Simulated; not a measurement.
# Pb(111) + 4 layers Y(0001) / 5.0 Å vacuum / Pb(111): current against voltage

How does Pb(111) + 4 layers Y(0001) / 5.0 Å vacuum / Pb(111) conduct as the bias rises, and where does the voltage fall?

Program: an electronic-structure code. Level of theory: plane-wave DFT, PBE, PAW files; density and current solved under bias between two reservoirs (Landauer), atoms on ideal sites; PAW set soft_1. Results are calculated unless marked as measured.

### 1. Set-up

The cell holds 24 atoms: 20 Pb and 4 Y. Its edges and angles: a = 3.501 Å, b = 3.501 Å, c = 82.822 Å, α = 90.0°, β = 90.0°, γ = 120.0°. It derives from Pb and Y. Regions: left lead, 14 atoms (10 Pb and 4 Y); right lead, 10 atoms (10 Pb). Vacuum lies along c.

Coordinates:

```xyz
24
Lattice="3.5007 0.0000 0.0000 -1.7504 3.0317 0.0000 0.0000 0.0000 82.8223" Properties=species:S:1:pos:R:3
Pb    0.0000    0.0000    7.0000
Pb    0.0000    2.0212    9.8583
Pb    1.7504    1.0106   12.7167
Pb    0.0000    0.0000   15.5750
Pb    0.0000    2.0212   18.4334
Pb    1.7504    1.0106   21.2917
Pb    0.0000    0.0000   24.1501
Pb    0.0000    2.0212   27.0084
Pb    1.7504    1.0106   29.8668
Pb    0.0000    0.0000   32.7251
Y     0.0000    2.0212   35.7176
Y     1.7504    1.0106   38.8441
Y     0.0000    2.0212   41.9706
Y     1.7504    1.0106   45.0972
Pb    0.0000    0.0000   50.0972
Pb    0.0000    2.0212   52.9555
Pb    1.7504    1.0106   55.8138
Pb    0.0000    0.0000   58.6722
Pb    0.0000    2.0212   61.5305
Pb    1.7504    1.0106   64.3889
Pb    0.0000    0.0000   67.2472
Pb    0.0000    2.0212   70.1056
Pb    1.7504    1.0106   72.9639
Pb    0.0000    0.0000   75.8223
```

### 2. The bias sweep

The density is solved on a 6×6 mesh with one point along the slab's normal, since vacuum closes the cell; the transmission takes a finer 18×18 mesh, because tunnelling weighs small parts of the zone. The current is taken at 300 K, and the energy step of 0.036 eV resolves that Fermi function; the density is filled with the wider smearing of 0.1 eV, which the coarser mesh needs. The outer part of each lead acts as a reservoir. Both signs of the bias are run because the two electrodes differ.

input.yaml reads:

```yaml
crystal:
  lattice:
    - [3.5007442523, 0.0, 0.0]
    - [-1.7503721261, 3.0317334546, 0.0]
    - [0.0, 0.0, 82.8222675376]
  atoms:
    - { symbol: Pb, position: [0.0, 0.0, 0.0845183332] }
    - { symbol: Pb, position: [0.3333333333, 0.6666666667, 0.1190301353] }
    - { symbol: Pb, position: [0.6666666667, 0.3333333333, 0.1535419375] }
    - { symbol: Pb, position: [0.0, 0.0, 0.1880537397] }
    - { symbol: Pb, position: [0.3333333333, 0.6666666667, 0.2225655418] }
    - { symbol: Pb, position: [0.6666666667, 0.3333333333, 0.257077344] }
    - { symbol: Pb, position: [0.0, 0.0, 0.2915891462] }
    - { symbol: Pb, position: [0.3333333333, 0.6666666667, 0.3261009484] }
    - { symbol: Pb, position: [0.6666666667, 0.3333333333, 0.3606127505] }
    - { symbol: Pb, position: [0.0, 0.0, 0.3951245527] }
    - { symbol: "Y", position: [0.3333333333, 0.6666666667, 0.4312554189] }
    - { symbol: "Y", position: [0.6666666667, 0.3333333333, 0.469005349] }
    - { symbol: "Y", position: [0.3333333333, 0.6666666667, 0.5067552792] }
    - { symbol: "Y", position: [0.6666666667, 0.3333333333, 0.5445052093] }
    - { symbol: Pb, position: [0.0, 0.0, 0.6048754473] }
    - { symbol: Pb, position: [0.3333333333, 0.6666666667, 0.6393872495] }
    - { symbol: Pb, position: [0.6666666667, 0.3333333333, 0.6738990516] }
    - { symbol: Pb, position: [0.0, 0.0, 0.7084108538] }
    - { symbol: Pb, position: [0.3333333333, 0.6666666667, 0.742922656] }
    - { symbol: Pb, position: [0.6666666667, 0.3333333333, 0.7774344582] }
    - { symbol: Pb, position: [0.0, 0.0, 0.8119462603] }
    - { symbol: Pb, position: [0.3333333333, 0.6666666667, 0.8464580625] }
    - { symbol: Pb, position: [0.6666666667, 0.3333333333, 0.8809698647] }
    - { symbol: Pb, position: [0.0, 0.0, 0.9154816668] }
kpoints:
  mp_grid: { grid: [6, 6, 1] }
hamiltonian:
  xc: pbe
  pseudopotentials: { kind: paw, paw: { folder: soft_1 } }
scf:
  occupations: { method: fermi_dirac, width: 0.1 }
  max_iter: 80
output:
  current_voltage:
    leads: [[4, 5], [18, 19]]
    bias: [0.5, -0.5, 1.0, -1.0]
    kmesh: [18, 18]
    de: 0.036
    electrode_ends: [13, 14]
  write_potential: true
  write_density: true
  volumetric_format: npy
  elf: true
```

Run with:

```bash
$ dft run input.yaml --threads 4 --pin off --max-ram 15360MiB --backend cpu --events-out ev --progress --plain --runs-dir out
```

Numbers of over 12 decimals in the logs are rounded to 6 here.

The log of the run:

```text
Engine: dft, aarch64-unknown-linux-gnu
Pseudopotentials: kind: paw
Pseudopotential: Pb, paw, valence charge 14, recommended cutoff 420 eV (normal), soft_1/Pb.paw
Pseudopotential: Y, paw, valence charge 11, recommended cutoff 420 eV (normal), soft_1/Y.paw
Functional definition: PBE
  parameter kappa = 0.804
  parameter beta = 0.066725
  exchange = pbe_x(kappa = kappa, mu = beta*pi^2/3)
  correlation = pbe_c(beta = beta)
Crystal: 24 atoms, lattice volume = 879.020 Å³
Basis set: ecut = 420 eV, 17131 PW (Γ)
Bands: 195, of which v1, the nominal top of the filled ones, is band 162 counted from 1 (161 counted from 0)
Symmetry: 6 space group operations
Space group: P3m1 (ITA 156), of the structure as read, at distance tolerance 9.6e-5 Å
k-points: 7 of 36 (time reversal used)
Non-local potential: Pb, projectors of the file, l = 0: 2, l = 1: 2, l = 2: 2, l = 3: 1
Non-local potential: Y, projectors of the file, l = 0: 3, l = 1: 2, l = 2: 2, l = 3: 1
PAW form: soft (Blöchl's): semilocal exchange-correlation on the pseudo side does not see the compensation charge
PAW one-centre angular grid: Pb, 590 points (default); XC on 64 Gauss nodes
PAW one-centre angular grid: Y, 590 points (default); XC on 64 Gauss nodes
Initial wavefunctions: pseudopotential atomic-orbital guess
Functional: x = pbe(κ = 0.804, μ = 0.219515), c = pbe(β = 0.066725)
SCF iter   1: F=—  HF=-253575.110578 eV  |F-HF|=—  |Δ(HF+E_count)|=         —  Δρ=2.30e-2  dr2=2.05e3  ethr=3.10e-3  ⟨swp⟩=6.1  Hψ=5128  notcnv=0  defer=5
preconditioner: auto → LDOS  [metal: Δε(μ)=0.005 eV  Ē_g=15.291 eV  σ=0.100 eV  W_gap=0.01  n_scr=222 (ndim 8)  ℏωp=22.3 eV  f_vac=0.135  D(μ)=17.80/eV (n_scr^D=50)  β→1.0]
SCF iter   2: F=—  HF=-253569.888692 eV  |F-HF|=—  |Δ(HF+E_count)|=    5.22e0  Δρ=6.73e-3  dr2=2.72e0  ethr=3.10e-3  ⟨swp⟩=3.1  Hψ=1906  notcnv=0  defer=39
SCF iter   3: F=—  HF=-253569.864934 eV  |F-HF|=—  |Δ(HF+E_count)|=   2.38e-2  Δρ=3.08e-3  dr2=2.46e-1  ethr=8.38e-4  ⟨swp⟩=2.4  Hψ=2846  notcnv=0  defer=37
SCF iter   4: F=—  HF=-253569.830876 eV  |F-HF|=—  |Δ(HF+E_count)|=   3.41e-2  Δρ=7.23e-4  dr2=2.00e-1  ethr=7.59e-5  ⟨swp⟩=2.0  Hψ=2481  notcnv=0  defer=37
SCF iter   5: F=—  HF=-253569.831353 eV  |F-HF|=—  |Δ(HF+E_count)|=   4.77e-4  Δρ=2.93e-4  dr2=2.04e-3  ethr=6.18e-5  ⟨swp⟩=1.0  Hψ=1328  notcnv=0  defer=37
SCF iter   6: F=—  HF=-253569.831290 eV  |F-HF|=—  |Δ(HF+E_count)|=   6.35e-5  Δρ=8.60e-5  dr2=4.27e-4  ethr=6.29e-7  ⟨swp⟩=2.0  Hψ=2451  notcnv=0  defer=37
SCF iter   7: F=—  HF=-253569.831277 eV  |F-HF|=—  |Δ(HF+E_count)|=   1.24e-5  Δρ=2.49e-5  dr2=2.95e-5  ethr=1.32e-7  ⟨swp⟩=1.1  Hψ=1329  notcnv=0  defer=37
SCF iter   8: F=—  HF=-253569.831928 eV  |F-HF|=—  |Δ(HF+E_count)|=   6.50e-4  Δρ=8.49e-6  dr2=3.85e-6  ethr=9.10e-9  ⟨swp⟩=2.0  Hψ=1563  notcnv=0  defer=37
[...]
bias -1 V, iteration  8: dr2 3.34e-5 eV, mean Fermi level 8.6465 eV
bias -1 V, iteration  9: dr2 1.43e-6 eV, mean Fermi level 8.6464 eV
bias -1 V, iteration 10: dr2 2.02e-7 eV, mean Fermi level 8.6464 eV
bias -1 V, iteration 11: dr2 1.49e-8 eV, mean Fermi level 8.6464 eV
transmission: 189 of 1887 steps passed
transmission: 381 of 1887 steps passed
[...]
transmission: 1887 of 1887 steps passed
WARN: The output density's exchange-correlation potential varies sharply where the density is thin. Do not read a vacuum level from v_tot or v_xc, or from such a field of the output density. On a cell that repeats whose density bears no net charge and no dipole along the vacuum's axis use v_es (v_loc + v_h of the components); under efield.dipole_correction with no amplitude use v_es + v_field, which holds any externa [...]
SCF converged after 10 iterations
Free energy (F): -253569.831928 eV
Harris-Foulkes:  -253569.831928 eV  (|F-HF|=1.48e-8)
Internal energy: -253569.154112 eV  (E = F + TS)
E sigma→0 (E₀):  -253569.493020 eV
Entropy (-TS):   -0.677816 eV (-28.242 meV/atom)
Fermi energy:    8.595831 eV
--- Per-component energies (eV) ---
  E_band       = -1943.002924
  E_kinetic    = 7124.974266
  E_local      = -180303.256118  (includes V_loc(G=0)·N_el)
  E_nonlocal   = 6210.909245
  E_hartree    = 87073.777375
  E_xc         = -4829.182901
  E_vxc        = -3579.701937  (∫ρ·V_xc dr)
  E_paw        = -219124.593096  (= ΣΔE_a)
  E_vpaw       = -5543.483466  (= ΣTr[D̂ρ^β])
  E_aug_tail   = -0.000041  (compensation charges beyond the density's cutoff)
  E_ewald      = 50278.217157
  E_smearing   = -0.677816  (= −TS)
  E_closure    = -0.000000  (closes the sum)
  Σ components = -253569.831928   (vs F -253569.831928, Δ=0.00e0)
--- Band table (eV; the first three rows and the last of 7) ---
  k-point 0: bands = [... 158 lower, 10.4696, 10.4696, 10.5301, 10.5501, 10.5501, 10.7468, 10.7468, 10.8100, ... 29 higher]
  k-point 1: bands = [... 158 lower, 9.9642, 10.2334, 10.3508, 10.5174, 10.5967, 10.6005, 10.7565, 10.7735, ... 29 higher]
  k-point 2: bands = [... 158 lower, 7.9984, 8.0909, 8.1589, 8.3778, 8.5072, 8.5992, 8.6585, 8.6781, ... 29 higher]
  k-point 6: bands = [... 158 lower, 7.1393, 7.2046, 7.3698, 7.3789, 7.4692, 7.4701, 7.6236, 7.7155, ... 29 higher]
--- Current–voltage curve ---
  leads      : [4, 5] from 7.00 to 32.73 and [18, 19] from 50.10 to 75.82 Å, reservoirs outside 23.37 and 59.45
  electrodes : end at 45.10 and 50.10 Å
  density    : 255 bands, filled at a thermal energy of 1.000e-1 eV; current at 300 K
  bias (V)   current (A)   every other point   every other energy   edges, levels   drop (V)   electrons moved   misfit (meV)   iterations
        +0      0.0000e0            0.0000e0             0.0000e0        0.0000e0     +0.000            0.00e0           30.1   6
      +0.5     1.1766e-5           1.0989e-5            1.1769e-5      2.6616e-10     +0.413           6.67e-3           36.0   9
      -0.5    -9.9510e-6          -9.3997e-6           -9.9284e-6      1.3377e-10     -0.421          -3.70e-3           27.6   8
        +1     1.9954e-5           1.9713e-5            1.9952e-5      2.8064e-10     +0.831           1.50e-2           43.5   9
        -1    -1.6509e-5          -1.6185e-5           -1.6583e-5       1.6970e-7     -0.888          -3.63e-3           30.4   11
  At 0 V the conductance is 2.5049e-5 S, 2.3601e14 S/m².
```

The job ended after 20 min (4 threads of Arm Neoverse V1, shared host; peak memory 4.9 GiB).

In the SCF lines HF is the Harris–Foulkes energy and dr2 the Hartree energy of the density residual, in eV; the loop may stop once dr2 is under the threshold and the program's other checks hold. Hψ counts applications of the Hamiltonian.

This step gave:

```
free energy                               : -253569.8319 eV
energy at zero smearing                   : -253569.4930 eV
Fermi energy                              : 8.596 eV
conductance at 0 V                        : 2.36e14 S/m²
conductance at 0 V per cell               : 0.3233 G₀
current at 0.5 V                          : 1.18e-5 A
voltage drop at 0.5 V                     : 0.4129 V
current at -0.5 V                         : -9.95e-6 A
voltage drop at -0.5 V                    : -0.4212 V
current at 1 V                            : 2.00e-5 A
voltage drop at 1 V                       : 0.8308 V
current at -1 V                           : -1.65e-5 A
voltage drop at -1 V                      : -0.8878 V
cell area                                 : 10.61 Å²
I/V at the lowest positive bias, per cell : 0.3037 G₀
```

Cell area 10.613 Å². Table of current through one cell, I by bias:

| bias (V) | current through one cell, I (μA) |
| --- | --- |
| -1.000 | -16.5 |
| -0.500 | -9.95 |
| 0.000 | 0 |
| 0.500 | 11.8 |
| 1.000 | 20.0 |

Curves for up to five of the biases; the window between the two Fermi levels is ±V/2. Table of transmission per spin, zone mean by energy, zero at the mean Fermi level; read off at these points:

| energy (eV) | 0 V | 0.5 V | -0.5 V | 1 V | -1 V |
| --- | --- | --- | --- | --- | --- |
| -0.792 | - | - | - | 0.108 | 0.0485 |
| -0.720 | - | - | - | 0.102 | 0.0892 |
| -0.648 | - | - | - | 0.108 | 0.127 |
| -0.612 | - | - | - | 0.109 | 0.140 |
| -0.540 | - | 0.119 | 0.144 | 0.106 | 0.182 |
| -0.468 | - | 0.114 | 0.171 | 0.115 | 0.240 |
| -0.396 | - | 0.116 | 0.211 | 0.137 | 0.260 |
| -0.360 | - | 0.146 | 0.222 | 0.134 | 0.248 |
| -0.288 | 0.205 | 0.163 | 0.276 | 0.134 | 0.238 |
| -0.216 | 0.253 | 0.190 | 0.285 | 0.153 | 0.197 |
| -0.144 | 0.331 | 0.226 | 0.300 | 0.162 | 0.215 |
| -0.108 | 0.340 | 0.255 | 0.269 | 0.171 | 0.207 |
| -0.036 | 0.314 | 0.327 | 0.259 | 0.225 | 0.202 |
| 0.000 | 0.329 | 0.361 | 0.261 | 0.238 | 0.182 |
| 0.036 | 0.314 | 0.359 | 0.263 | 0.248 | 0.165 |
| 0.072 | 0.327 | 0.361 | 0.255 | 0.290 | 0.202 |
| 0.108 | 0.296 | 0.360 | 0.268 | 0.323 | 0.240 |
| 0.144 | 0.326 | 0.360 | 0.222 | 0.377 | 0.214 |
| 0.216 | 0.284 | 0.365 | 0.194 | 0.409 | 0.194 |
| 0.288 | 0.236 | 0.355 | 0.260 | 0.390 | 0.161 |
| 0.360 | - | 0.325 | 0.243 | 0.363 | 0.224 |
| 0.396 | - | 0.284 | 0.229 | 0.420 | 0.308 |
| 0.468 | - | 0.273 | 0.266 | 0.363 | 0.187 |
| 0.540 | - | 0.292 | 0.185 | 0.308 | 0.201 |
| 0.612 | - | - | - | 0.282 | 0.209 |
| 0.648 | - | - | - | 0.287 | 0.234 |
| 0.720 | - | - | - | 0.310 | 0.210 |
| 0.792 | - | - | - | 0.309 | 0.249 |

Open channels of the leads at 0 V, zone mean against energy, zero at the Fermi level:

| energy (eV) | channels left | channels right |
| --- | --- | --- |
| -0.288 | 1.23 | 1.23 |
| -0.252 | 1.26 | 1.26 |
| -0.216 | 1.26 | 1.26 |
| -0.180 | 1.26 | 1.30 |
| -0.144 | 1.30 | 1.30 |
| -0.108 | 1.34 | 1.34 |
| -0.072 | 1.37 | 1.37 |
| -0.036 | 1.37 | 1.37 |
| 0.000 | 1.34 | 1.30 |
| 0.036 | 1.26 | 1.26 |
| 0.072 | 1.26 | 1.26 |
| 0.108 | 1.30 | 1.30 |
| 0.144 | 1.30 | 1.30 |
| 0.180 | 1.30 | 1.30 |
| 0.216 | 1.34 | 1.34 |
| 0.252 | 1.37 | 1.37 |
| 0.288 | 1.34 | 1.30 |

The Hartree potential energy less that at 0 V, planar mean (0.5 V) oscillates, so the rows of the table below give means over windows of 3.31 Å about each position, cut where the curve ends. Its maxima inside the range that stand out by 2 % of the span (Å: eV): 7.8: 0.226, 32.7: 0.203, 37.0: 0.150, 39.0: 0.172, 42.1: 0.154, 45.7: 0.0980, 55.6: -0.194. Its minima: 28.8: 0.179, 35.7: 0.117, 37.9: 0.137, 40.6: 0.0824, 43.6: 0.0798, 50.0: -0.228, 75.8: -0.275.

The Hartree potential energy less that at 0 V, planar mean by z; means over each step:

| z (Å) | 0.5 V (eV) | -0.5 V (eV) | 1 V (eV) | -1 V (eV) |
| --- | --- | --- | --- | --- |
| 1.66 | 0.0530 | -0.0591 | 0.105 | -0.119 |
| 4.96 | 0.193 | -0.194 | 0.385 | -0.395 |
| 8.27 | 0.225 | -0.224 | 0.447 | -0.451 |
| 11.58 | 0.223 | -0.225 | 0.443 | -0.453 |
| 14.89 | 0.217 | -0.219 | 0.432 | -0.446 |
| 18.20 | 0.206 | -0.207 | 0.410 | -0.426 |
| 21.52 | 0.203 | -0.203 | 0.402 | -0.417 |
| 24.82 | 0.190 | -0.187 | 0.379 | -0.400 |
| 28.13 | 0.183 | -0.186 | 0.365 | -0.401 |
| 31.44 | 0.191 | -0.200 | 0.378 | -0.422 |
| 34.75 | 0.165 | -0.175 | 0.335 | -0.379 |
| 38.06 | 0.150 | -0.162 | 0.313 | -0.344 |
| 41.38 | 0.117 | -0.139 | 0.241 | -0.309 |
| 44.68 | 0.0891 | -0.0701 | 0.210 | -0.132 |
| 47.99 | -0.131 | 0.156 | -0.241 | 0.377 |
| 51.30 | -0.215 | 0.215 | -0.424 | 0.464 |
| 54.61 | -0.201 | 0.204 | -0.416 | 0.454 |
| 57.92 | -0.212 | 0.223 | -0.435 | 0.477 |
| 61.23 | -0.235 | 0.238 | -0.478 | 0.491 |
| 64.54 | -0.249 | 0.253 | -0.506 | 0.513 |
| 67.85 | -0.267 | 0.265 | -0.539 | 0.531 |
| 71.16 | -0.273 | 0.273 | -0.550 | 0.544 |
| 74.47 | -0.273 | 0.275 | -0.551 | 0.547 |
| 77.78 | -0.240 | 0.244 | -0.490 | 0.488 |
| 81.09 | -0.107 | 0.104 | -0.219 | 0.211 |

ELF in the ca plane at fractional y = 0.333, with atoms of Pb and Y within 0.2 Å of it. It is the smooth field of the valence electrons, not physical close to the nuclei.

Ten even steps from '0' (0.02) to '9' (0.85), each cell a mean:
```
21232111124312577310010012233332212333322234
71145444455116999830000001222222111122222344
93157777775128958950000001122221100111222343
82156666675128979950000001122221111112222343
51244222244214899620000011233322111223222344
11331111113321243111110012333333222333332233
24521133212443211233320013444443223344432122
35521244212554222344321013444443223344432112
13431122112431111112210012344433223344432223
```
Columns run along c (16.0 Å, from fractional 0.48 to 0.67 of the cell), rows up along a (3.5 Å). Atoms in or near the plane, at fractional coordinates: Y at (0.54, 0.67).

Valence density in the ca plane at fractional y = 0.333, with atoms of Pb and Y within 0.2 Å of it. It is the smooth field of the valence electrons, not physical close to the nuclei.

Ten steps, logarithmic in the rise over the least value, from '0' (0.0 e/Å³) to '9' (3.4 e/Å³), each cell a mean:
```
43222333322234677531000001233433222334332346
74222233322247999741000000122322112223222368
85322233222248999952000000112222111222222479
84222233222247999852000000122222111222222469
63222333322235888631000001123332222233322357
32222344322223455321000001234443223344432234
22223455432222333221000001345654333456543223
22223455432222232221000001345654333466543222
32223344432223343321000001245554323455533233
```
Columns run along c (16.0 Å, from fractional 0.48 to 0.67 of the cell), rows up along a (3.5 Å). Atoms in or near the plane, at fractional coordinates: Y at (0.54, 0.67).

Electrostatic potential energy in the ca plane at fractional y = 0.333, with atoms of Pb and Y within 0.2 Å of it. With pseudopotentials it is smooth inside the atoms' cores, unlike the true potential.

Ten even steps from '0' (-35 eV) to '9' (11 eV), each cell a mean:
```
99899999743479999989999998889999864357999998
99999997300037999999999999999999720004899999
99999996102116999999999999999998600002799999
99999997101016999999999999999998600003799999
99999998510158999999999999999999841026899999
98889999876789999888999998888999987678999988
87678999999999998767899987678999999899999876
87668999999999998667899987668999999999999876
98778999988899998878899987778999988889999987
```
Columns run along c (16.0 Å, from fractional 0.32 to 0.51 of the cell; values clipped at the 3rd and 97th percentile), rows up along a (3.5 Å). Atoms in or near the plane, at fractional coordinates: Pb at (0.36, 0.67), Y at (0.47, 0.67).

The biased cycles converged, and the potential of a lead differs from one period to the next by at most 44 meV, within some hundredths of an eV as wanted.

By hand: at 1 V the transmission averages 0.260 per spin between −V/2 and V/2, so I ≈ G0 T V = 7.748×10⁻⁵ S × 0.260 × 1 V = 2.0e-5 A, against 2.0e-5 A from the program's sum.

### 3. Slope of the curve

This step: plane-wave DFT, PBE, PAW files; density and current solved under bias between two reservoirs (Landauer), differences of the sweep; PAW set soft_1.

Table of dI/dV by differences by bias:

| bias (V) | dI/dV by differences (G0 a cell) |
| --- | --- |
| -0.750 | 0.169 |
| -0.250 | 0.257 |
| 0.250 | 0.304 |
| 0.750 | 0.211 |

Rectification, by row:

| \|V\| (V) | I(+V) / \|I(-V)\| |
| --- | --- |
| 0.5 | 1.182 |
| 1 | 1.209 |

### 4. Results

| Item | Value |
| --- | --- |
| conductance at 0 V | 2.4e14 S/m² |
| current density at -1 V | -1.56e14 A/m² |
| current density at -0.5 V | -9.38e13 A/m² |
| current density at 0.5 V | 1.11e14 A/m² |
| current density at 1 V | 1.88e14 A/m² |
| voltage drop at 1 V | 0.831 V |

What this shows: The junction passes 1.9e14 A/m² at 1 V and has a conductance of 2.4e14 S/m² at 0 V. With 0.32 G0 per surface cell the junction lies between tunnelling and contact. 83.1 % of the bias falls between the cuts in the two leads at 1 V, the rest at the reservoirs. From 0.5 to 1 V in size, I/V changes by a factor of 0.85 on the positive branch (sublinear) and 0.83 on the negative one (sublinear). At ±1 V the current is 1.2 times larger when the lower lead has the higher Fermi level, and the half mesh gives the same sense (1.2). On every other k-point the current differs by up to 6.6 % (at 0.5 V), a sign, though no proof, that the mesh serves. Spin-orbit coupling is left out, which matters for Pb. Y(0001) is compressed by 4.1 % in plane to fit Pb(111), at its own atomic volume.

[Logs are printed without paths, hosts, clocks, repeated set-up lines and the standing remarks that a program may print on its own settings, such as how far it seeks lower states.]

[Hosts, paths, dates, database ids (printed as entryN), source tags and the programs' standing remarks are cut or masked in the printed files.]
